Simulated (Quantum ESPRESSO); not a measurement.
# ZnSe (Stilleite): third-order response, part 2 of 3

Wanted: vibrational spectra of ZnSe (Stilleite) from linear and non-linear response.

Quantum ESPRESSO 8.0 development, patched; DFT LDA, scalar-relativistic, plane waves, PseudoDojo norm-conserving pseudopotentials.

So far. Step 2 (A first look): A gap of 1.0 eV opens on this mesh, so the crystal is taken as an insulator; the start stands at -3.4 GPa. Step 4 (Ground state): The cell stands at -0.001 GPa, close enough for phonons. The relaxed cell has a = 5.566 Å (conventional setting).

## Step 5: Zone-centre response

At q = 0 one unit cell holds all displacements; symmetry groups them into irreducible representations that are solved one by one. The response to a field gives ε∞ and the Born charges, which polar modes need. Third-order response adds the Raman tensors.

ph.in reads:

```
phonons
&inputph
   prefix = 'x'
   outdir = './tmp'
   fildyn = 'g.dyn'
   tr2_ph = 1.0d-18
   epsil = .true.
   lraman = .true.
   elop = .true.
/
0.000000000000 0.000000000000 0.000000000000
```

Launch:

```
$ OMP_NUM_THREADS=1 mpirun -n 4 ph.x -nk 4 -in ph.in > ph.out
```

What it wrote:

```text
[banners, grids, parts of the stress and lines that vanish by symmetry left out]
[banner, memory and clock lines left out]
Program PHONON v.8.0dev

     Dynamical matrices for q-points given in input
     (   1q-points):
       N         xq(1)         xq(2)         xq(3)
       1   0.000000000   0.000000000   0.000000000

     ./tmp/x.save/

     IMPORTANT: XC functional enforced from input :
     Exchange-correlation= PW
                           (   1   4   0   0   0   0   0)
     Any further DFT definition will be discarded
     Please, verify this is what you really want

     ./tmp/x.save/Zn.upf is read, which differs from the file in pseudo_dir

     In this copy of Zn.upf noise was removed from the local potential

     G-vector sticks info

     Reading collected, re-writing distributed wavefunctions in ./tmp/

     Number and degeneracy of irreps per q-point
       N         xq(1)         xq(2)         xq(3)   N irreps
       1   0.000000000   0.000000000   0.000000000       2
        3   3

     Calculation of q =    0.0000000   0.0000000   0.0000000

     phonons

     bravais-lattice index     =            0
     lattice parameter (alat)  =       7.4378  a.u.
     unit-cell volume          =     290.9529 (a.u.)^3
     number of atoms/cell      =            2
     number of atomic types    =            2
     kinetic-energy cut-off    =      86.0000  Ry
     charge density cut-off    =     344.0000  Ry
     convergence threshold     =      1.0E-18
     beta                      =       0.7000
     number of iterations used =            4
     Exchange-correlation= PW
                           (   1   4   0   0   0   0   0)

     celldm(1)=    7.43782  celldm(2)=    0.00000  celldm(3)=    0.00000
     celldm(4)=    0.00000  celldm(5)=    0.00000  celldm(6)=    0.00000

     crystal axes: (cart. coord. in units of alat)
               a(1) = ( -0.7071  0.0000  0.7071 )
               a(2) = (  0.0000  0.7071  0.7071 )
               a(3) = ( -0.7071  0.7071  0.0000 )

     reciprocal axes: (cart. coord. in units 2 pi/alat)
               b(1) = ( -0.7071 -0.7071  0.7071 )
               b(2) = (  0.7071  0.7071  0.7071 )
               b(3) = ( -0.7071  0.7071 -0.7071 )

     Atoms inside the unit cell:

     Cartesian axes

     site n.  atom      mass           positions (alat units)
        1  Zn     65.3800   tau(    1) = (    0.00000    0.00000    0.00000  )
        2  Se     78.9710   tau(    2) = (   -0.35355    0.35355    0.35355  )

     Computing dynamical matrix for
                    q = (   0.0000000   0.0000000   0.0000000 )

     25 Sym.Ops. (with q -> -q+G )

     G cutoff =  482.0482  (  31283 G-vectors)     FFT grid: ( 45, 45, 45)
     number of k points=    29
                       cart. coord. in units 2pi/alat
        k(    1) = (   0.0000000   0.0000000   0.0000000), wk =   0.0039062
        k(    2) = (  -0.0883883   0.0883883  -0.0883883), wk =   0.0312500
        k(    3) = (  -0.1767767   0.1767767  -0.1767767), wk =   0.0312500
        [... further k-points left out ...]

     PseudoPot. # 1 for Zn read from file:
     ./pseudo/Zn.upf
     Pseudo is Norm-conserving + core correction, Zval = 20.0

     PseudoPot. # 2 for Se read from file:
     ./pseudo/Se.upf
     Pseudo is Norm-conserving + core correction, Zval = 16.0

     Mode symmetry, T_d (-43m)  point group:

     Electric field:
     Dielectric constant
     Born effective charges as d Force / d E
     Raman tensor
     Electro-optic tensor

     Atomic displacements:
     There are    2 irreducible representations

     Representation     1      3 modes -  To be done

     Representation     2      3 modes -  To be done

     Alpha used in Ewald sum =   2.8000

     Electric Fields Calculation

     The passes end when |ddv_scf|^2 is under  6.1E-20 (on this mesh; tr2_ph alone asks  1.0E-18)

      iter #   1   av.it.:   8.7
      thresh= 1.000E-02 alpha_mix =  0.700 |ddv_scf|^2 =  1.345E-07

      [... iterations left out ...]
      iter #   8   av.it.:  17.3
      thresh= 4.368E-10 alpha_mix =  0.700 |ddv_scf|^2 =  5.772E-20

     End of electric fields calculation

          Dielectric constant in cartesian axis

          (       8.235832797       0.000000000       0.000000000 )
          (       0.000000000       8.235832797      -0.000000000 )
          (       0.000000000      -0.000000000       8.235832797 )

          Effective charges (d Force / dE) in cartesian axis without acoustic sum rule applied (asr)

           atom    1  Zn    Mean Z*:        1.97734
      Ex  (        1.97734        0.00000        0.00000 )
      Ey  (        0.00000        1.97734       -0.00000 )
      Ez  (        0.00000       -0.00000        1.97734 )
           atom    2  Se    Mean Z*:       -2.02591
      Ex  (       -2.02591        0.00000       -0.00000 )
      Ey  (        0.00000       -2.02591        0.00000 )
      Ez  (       -0.00000        0.00000       -2.02591 )

          Effective charges Sum: Mean:       -0.04857
             -0.04857        0.00000        0.00000
              0.00000       -0.04857       -0.00000
              0.00000       -0.00000       -0.04857

          Effective charges (d Force / dE) in cartesian axis with asr applied:
           atom    1  Zn    Mean Z*:        2.00163
      E*x (        2.00163        0.00000        0.00000 )
      E*y (        0.00000        2.00163       -0.00000 )
      E*z (        0.00000       -0.00000        2.00163 )
           atom    2  Se    Mean Z*:       -2.00163
      E*x (       -2.00163       -0.00000       -0.00000 )
      E*y (        0.00000       -2.00163        0.00000 )
      E*z (       -0.00000        0.00000       -2.00163 )

     Calling punch_plot_e
     Writing on file  drho

     Computing Pc [DH,Drho] |psi>

     Derivative coefficient:  0.001000    Threshold: 1.00E-12
     Message from routine dhdrhopsi:
     some bands at k + dk did not converge to eth_ns: the Raman tensors may be inaccurate, compare with a run at another eth_ns or dek
     Non-scf  u_k: avg # of iterations = 20.6
     Non-scf Du_k: avg # of iterations = 42.8

          Dielectric constant from finite-differences

          (       8.234990700       0.000000000       0.000000000 )
          (       0.000000000       8.234990700       0.000000000 )
          (       0.000000000       0.000000000       8.234990700 )

              Electro-optic tensor is defined as
            the derivative of the dielectric tensor
              with respect to one electric field
                 units are Rydberg a.u.

            to obtain the static chi^2 multiply by 1/2

            to convert to pm/Volt multiply per 2.7502

          Electro-optic tensor in cartesian axis:

          (      -0.000000000      -0.000000000      -0.000000000 )
          (      -0.000000000      -0.000000000     -60.055666633 )
          (      -0.000000000     -60.055666633       0.000000000 )

          (      -0.000000000      -0.000000000     -60.055666633 )
          (       0.000000000       0.000000000      -0.000000000 )
          (     -60.055666633      -0.000000000       0.000000000 )

          (      -0.000000000     -60.055666633       0.000000000 )
          (     -60.055666633      -0.000000000       0.000000000 )
          (       0.000000000       0.000000000       0.000000000 )

          Electro-optic tensor: contribution #   1

          (      -0.000000000      -0.000000000      -0.000000000 )
          (      -0.000000000      -0.000000000     -59.747197557 )
          (      -0.000000000     -59.747197557      -0.000000000 )

          (      -0.000000000      -0.000000000     -59.747197557 )
          (      -0.000000000      -0.000000000       0.000000000 )
          (     -59.747197557       0.000000000       0.000000000 )

          (      -0.000000000     -59.747197557      -0.000000000 )
          (     -59.747197557       0.000000000      -0.000000000 )
          (      -0.000000000      -0.000000000      -0.000000000 )

          Electro-optic tensor: contribution #   2

          (      -0.000000000      -0.000000000      -0.000000000 )
          (      -0.000000000      -0.000000000      -0.308469076 )
          (      -0.000000000      -0.308469076      -0.000000000 )

          (      -0.000000000       0.000000000      -0.308469076 )
          (      -0.000000000      -0.000000000       0.000000000 )
          (      -0.308469076      -0.000000000       0.000000000 )

          (      -0.000000000      -0.308469076      -0.000000000 )
          (      -0.308469076      -0.000000000       0.000000000 )
          (      -0.000000000      -0.000000000      -0.000000000 )

     Computing Second order response

      iter #   1   av.it.:  14.2
      thresh= 1.000E-02 alpha_mix =  0.700 |ddv_scf|^2 =  1.497E-06

      [... iterations left out ...]
      iter #  13   av.it.:  18.6
      thresh= 3.156E-11 alpha_mix =  0.700 |ddv_scf|^2 =  4.606E-21

          Raman tensor (au^-1) in cartesian axis

           atom      1
          (      -0.000000000      -0.000000000       0.000000000 )
          (      -0.000000000       0.000000000       0.399394819 )
          (       0.000000000       0.399394819       0.000000000 )

          (      -0.000000000      -0.000000000       0.399394819 )
          (      -0.000000000      -0.000000000      -0.000000000 )
          (       0.399394819      -0.000000000       0.000000000 )

          (      -0.000000000       0.399394819       0.000000000 )
          (       0.399394819      -0.000000000       0.000000000 )
          (      -0.000000000       0.000000000      -0.000000000 )

           atom      2
          (       0.000000000      -0.000000000      -0.000000000 )
          (      -0.000000000      -0.000000000      -0.411658825 )
          (       0.000000000      -0.411658825      -0.000000000 )

          (       0.000000000      -0.000000000      -0.411658825 )
          (      -0.000000000      -0.000000000      -0.000000000 )
          (      -0.411658825      -0.000000000       0.000000000 )

          (       0.000000000      -0.411658825       0.000000000 )
          (      -0.411658825       0.000000000       0.000000000 )
          (       0.000000000       0.000000000      -0.000000000 )

     Raman tensor (A^2)

     atom #    1    pol.  1
     -0.202832183918E-14     -0.301043439474E-14      0.373025671387E-14
     -0.319038997452E-14      0.311100697996E-15      0.258950948001E+01
      0.346032334419E-14      0.258950948001E+01      0.221122908104E-15
     atom #    1    pol.  2
     -0.561979030158E-14     -0.697710028320E-14      0.258950948001E+01
     -0.913656724059E-14     -0.581034067670E-15     -0.138788251461E-15
[...]
atom #    1    pol.  3
[...]
atom #    2    pol.  1
[...]
atom #    2    pol.  2
[...]
atom #    2    pol.  3
[...]
0.191869454435E-14      0.960594732168E-15     -0.240772413038E-15

     Representation #   1 modes #   1   2   3

     Self-consistent Calculation

     The passes end when |ddv_scf|^2 is under  6.1E-20 (on this mesh; tr2_ph alone asks  1.0E-18)

      iter #   1   av.it.:  10.4
      thresh= 1.000E-02 alpha_mix =  0.700 |ddv_scf|^2 =  4.903E-06

      [... iterations left out ...]
      iter #  10   av.it.:  17.2
      thresh= 5.888E-11 alpha_mix =  0.700 |ddv_scf|^2 =  4.798E-21

     End of self-consistent calculation

     Convergence has been achieved

     Representation #   2 modes #   4   5   6

     Self-consistent Calculation

     The passes end when |ddv_scf|^2 is under  6.1E-20 (on this mesh; tr2_ph alone asks  1.0E-18)

      iter #   1   av.it.:  11.4
      thresh= 1.000E-02 alpha_mix =  0.700 |ddv_scf|^2 =  9.526E-06

      [... iterations left out ...]
      iter #  10   av.it.:  17.3
      thresh= 2.597E-11 alpha_mix =  0.700 |ddv_scf|^2 =  1.783E-21

     End of self-consistent calculation

     Convergence has been achieved

     Number of q in the star =    1
     List of q in the star:
          1   0.000000000   0.000000000   0.000000000

          Dielectric constant in cartesian axis

          (       8.235832797       0.000000000       0.000000000 )
          (       0.000000000       8.235832797      -0.000000000 )
          (       0.000000000      -0.000000000       8.235832797 )

          Effective charges (d Force / dE) in cartesian axis without acoustic sum rule applied (asr)

           atom    1  Zn    Mean Z*:        1.97734
      Ex  (        1.97734        0.00000        0.00000 )
      Ey  (        0.00000        1.97734       -0.00000 )
      Ez  (        0.00000       -0.00000        1.97734 )
           atom    2  Se    Mean Z*:       -2.02591
      Ex  (       -2.02591        0.00000       -0.00000 )
      Ey  (        0.00000       -2.02591        0.00000 )
      Ez  (       -0.00000        0.00000       -2.02591 )

          Effective charges Sum: Mean:       -0.04857
             -0.04857        0.00000        0.00000
              0.00000       -0.04857       -0.00000
              0.00000       -0.00000       -0.04857

          Effective charges (d Force / dE) in cartesian axis with asr applied:
           atom    1  Zn    Mean Z*:        2.00163
      E*x (        2.00163        0.00000        0.00000 )
      E*y (        0.00000        2.00163       -0.00000 )
      E*z (        0.00000       -0.00000        2.00163 )
           atom    2  Se    Mean Z*:       -2.00163
      E*x (       -2.00163       -0.00000       -0.00000 )
      E*y (        0.00000       -2.00163        0.00000 )
      E*z (       -0.00000        0.00000       -2.00163 )

     Diagonalizing the dynamical matrix

     q = (    0.000000000   0.000000000   0.000000000 )

 **************************************************************************
     freq (    1) =      -0.017005 [THz] =      -0.567233 [cm-1]
     freq (    2) =      -0.017005 [THz] =      -0.567233 [cm-1]
     freq (    3) =      -0.017005 [THz] =      -0.567233 [cm-1]
     freq (    4) =       6.556854 [THz] =     218.713092 [cm-1]
     freq (    5) =       6.556854 [THz] =     218.713092 [cm-1]
     freq (    6) =       6.556854 [THz] =     218.713092 [cm-1]
 **************************************************************************

     Mode symmetry, T_d (-43m)  point group:

     freq (   1-   3) =         -0.6  [cm-1]   --> T_2  G_15 P_4   I+R
     freq (   4-   6) =        218.7  [cm-1]   --> T_2  G_15 P_4   I+R
```

The job ended after 47 min (4 MPI ranks of AMD EPYC (Zen 3), shared host).

This step gave:

```yaml
miss_of_the_charge_sum_rule: 0.04857 e
largest_acoustic_frequency_at_the_zone_centre_before_the_sum_rule: -0.57 cm⁻¹
highest_optical_zone_centre_mode_no_lo_to_term: 218.7 cm⁻¹
lowest_optical_zone_centre_mode: 218.7 cm⁻¹
mean_high_frequency_dielectric_constant: 8.236
largest_born_charge_in_size_third_of_the_trace: 2.026 e
```

Born charge (rows field, columns displacement), before the sum rule (e), principal values of the symmetric part by kind of site:

```tsv
atom	atoms with these values	low	middle	high	mean
Zn1	1	1.98	1.98	1.98	1.98
Se2	1	-2.03	-2.03	-2.03	-2.03
```

In full for Zn1:

```
1.98 0.00 0.00
0.00 1.98 0.00
0.00 0.00 1.98
```

High-frequency dielectric tensor:

```
8.24 0.00 0.00
0.00 8.24 0.00
0.00 0.00 8.24
```

The acoustic modes at Γ come out as far as 0.6 cm⁻¹ from zero, where they should vanish, a small numerical error; the Born charges miss their sum rule by 0.049 e, which is fair.

## Step 6: Modes with the sum rule

A rigid shift of the crystal must cost nothing, but grids and finite bases break this; the acoustic sum rule is imposed before the matrix is diagonalised again. With Born charges the intensities follow, and the static dielectric tensor.

dynmat.in reads:

```
&input
   fildyn = 'g.dyn'
   asr = 'simple'
   fileig = 'dynmat.eig'
   lperm = .true.
/
```

Launch:

```
$ dynmat.x -in dynmat.in > dynmat.out
```

What it wrote:

```text
[banner, memory and clock lines left out]
Program DYNMAT v.8.0dev

     Reading Dynamical Matrix from file g.dyn
     ...Force constants read
     ...epsilon and Z* read
     ...Raman cross sections read
     A direction for q was not specified:TO-LO splitting will be absent

     Polarizability (A^3 units)
     multiply by 0.293088 for Clausius-Mossotti correction (not under assume_isolated = 'mt')
        24.825885    0.000000    0.000000
         0.000000   24.825885   -0.000000
         0.000000   -0.000000   24.825885

     IR activities are in (D/A)^2/amu units
     Raman activities are in A^4/amu units
     multiply Raman by 0.007379 for Clausius-Mossotti correction (not under assume_isolated = 'mt')

# mode   [cm-1]    [THz]      IR          Raman   depol.fact
    1     -0.00   -0.0000    0.0000         0.0009    0.7500
    2      0.00    0.0000    0.0000         0.0009    0.7500
    3      0.00    0.0000    0.0000         0.0009    0.7500
    4    218.71    6.5568    2.5843         4.0472    0.7500
    5    218.71    6.5568    2.5843         4.0472    0.7500
    6    218.71    6.5568    2.5843         4.0472    0.7500

Electronic dielectric permittivity tensor (relative, adimensional)
         8.235833    0.000000    0.000000
         0.000000    8.235833   -0.000000
         0.000000   -0.000000    8.235833

 ... with zone-center polar mode contributions
        10.908359    0.000000    0.000000
         0.000000   10.908359    0.000000
         0.000000    0.000000   10.908359
```

Run time: 0.85 s. Hardware: 1 thread.

This step gave:

* mean static dielectric constant: 10.91

Unit eigenvectors of the mass-weighted matrix after the sum rule; no LO-TO term. The modes at Γ (shares of kinetic energy by element, %):

```tsv
mode	frequency (cm⁻¹)	symmetry	Zn %	Se %
1	0.0	acoustic	45	55
2	0.0	acoustic	45	55
3	0.0	acoustic	45	55
4	218.7	T2	55	45
5	218.7	T2	55	45
6	218.7	T2	55	45
```

Displacements in mode 4 (218.7 cm⁻¹), the largest set to 1:
```
Zn1  1.00  0.00  0.00
Se2 -0.83  0.00  0.00
```

Degenerate modes summed, no LO-TO term. Lines of the infrared spectrum (strongest = 100):

```tsv
position (cm⁻¹)	lines merged	label	IR intensity, relative
219	3	T2	100
```

Degenerate modes summed. Lines of the Raman spectrum (strongest = 100):

```tsv
position (cm⁻¹)	lines merged	label	Raman activity, relative
219	3	T2	100
```

Static dielectric tensor (ions relaxed, fixed cell):

```
10.91  0.00  0.00
 0.00 10.91  0.00
 0.00  0.00 10.91
```

The rule moves no optical mode by more than 0.1 cm⁻¹.

## Step 7: Sum rules set otherwise (asr crystal)

The rule can be imposed in more than one way; the choices should agree where the raw error is small.

dynmat.in reads:

```
&input
   fildyn = 'g.dyn'
   asr = 'crystal'
   fileig = 'dynmat.eig'
   lperm = .true.
/
```

Launch:

```
$ dynmat.x -in dynmat.in > dynmat.out
```

What it wrote:

```text
[banner, memory and clock lines left out]
Program DYNMAT v.8.0dev

     Reading Dynamical Matrix from file g.dyn
     ...Force constants read
     ...epsilon and Z* read
     ...Raman cross sections read
     Acoustic Sum Rule: || Z*(ASR) - Z*(orig)|| =    5.948447E-02
     Acoustic Sum Rule: ||dyn(ASR) - dyn(orig)||=    4.303480E-05
     A direction for q was not specified:TO-LO splitting will be absent

     Polarizability (A^3 units)
     multiply by 0.293088 for Clausius-Mossotti correction (not under assume_isolated = 'mt')
        24.825885    0.000000    0.000000
         0.000000   24.825885   -0.000000
         0.000000   -0.000000   24.825885

     IR activities are in (D/A)^2/amu units
     Raman activities are in A^4/amu units
     multiply Raman by 0.007379 for Clausius-Mossotti correction (not under assume_isolated = 'mt')

# mode   [cm-1]    [THz]      IR          Raman   depol.fact
    1     -0.00   -0.0000    0.0000         0.0009    0.7500
    2      0.00    0.0000    0.0000         0.0009    0.7500
    3      0.00    0.0000    0.0000         0.0009    0.7500
    4    218.71    6.5568    2.5843         4.0472    0.7500
    5    218.71    6.5568    2.5843         4.0472    0.7500
    6    218.71    6.5568    2.5843         4.0472    0.7500

Electronic dielectric permittivity tensor (relative, adimensional)
         8.235833    0.000000    0.000000
         0.000000    8.235833   -0.000000
         0.000000   -0.000000    8.235833

 ... with zone-center polar mode contributions
        10.908378   -0.000000   -0.000000
        -0.000000   10.908378    0.000000
        -0.000000    0.000000   10.908378
```

Elapsed: 0.73 s, on 1 thread.

Zone-centre frequencies as printed; negative means imaginary. Modes:

```tsv
mode	frequency (cm⁻¹)
1	0
2	0
3	0
4	218.7
5	218.7
6	218.7
```

Against the first rule no mode moves by more than 0.1 cm⁻¹.

(Continued in part 3 of 3.)

[Host names and launcher messages were left out of these logs when they were recorded.]

[Logs are printed without paths, hosts, clocks, repeated set-up lines and the standing remarks that a program may print on its own settings, such as how far it seeks lower states.]

[Hosts, paths, dates, database ids (printed as entryN), source tags and the programs' standing remarks are cut or masked in the printed files.]
